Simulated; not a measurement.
Planning a run of the program on BP (honeycomb multilayer). The input:

```yaml
crystal:
  lattice:
    - [3.2018234382, 0.0, 0.0]
    - [-1.6009117191, 2.7728604359, 0.0]
    - [0.0, 0.0, 38.7]
  atoms:
    - { symbol: B, position: [0.3333333333, 0.6666666667, 0.3999521592] }
    - { symbol: P, position: [0.6666666667, 0.3333333333, 0.3999618847] }
    - { symbol: B, position: [0.6666666667, 0.3333333333, 0.5] }
    - { symbol: P, position: [0.3333333333, 0.6666666667, 0.5] }
    - { symbol: B, position: [0.3333333333, 0.6666666667, 0.6000478408] }
    - { symbol: P, position: [0.6666666667, 0.3333333333, 0.6000381153] }
  periodic: [true, true, false]
kpoints:
  mp_grid: { grid: [6, 6, 1] }
hamiltonian:
  xc: pbe
  pseudopotentials: { kind: paw, paw: { folder: soft_1 } }
scf:
  occupations: { method: fixed }
  convergence: { dr2_threshold: 1.0e-10 }
gw:
  n_empty_bands: 408
  ecut_chi: 65.0
  qp_bands: [v2, c2]
  qp_kpoints: band_edges
  screening: { model: contour_deformation }
```

```sh
dft run input.yaml --threads 8 --pin off --max-ram 17510MiB --backend cpu --events-out ev --progress --plain --runs-dir out
```

Q: Estimate wall time and host memory on 8 threads of Arm Neoverse V1, shared host.

It took 1.7 min; on shared hardware allow 51 s to 3.4 min. Peak host memory was 6.2 GiB. The sizes that set the cost: 6801 plane waves a state, 7 irreducible k points, 420 bands summed, 399 plane waves in the screening and 11 SCF cycles.

The screening grows as filled bands × empty bands × pairs of k points, times the square of the screening basis for the matrix.

[Paths, hosts, dates, memory and timing lines, banners, echoed tables and standing remarks are left out of the program output.]

[Logs are printed without paths, hosts, clocks, repeated set-up lines and the standing remarks that a program may print on its own settings, such as how far it seeks lower states.]

[Runs of the session that timed out or met a known fault of the program may be left out.]

[Cells called generated may have been cut or substituted from an entry of the Crystallography Open Database or the Materials Project.]

[Hosts, paths, dates, database ids (printed as entryN), source tags and the programs' standing remarks are cut or masked in the printed files.]
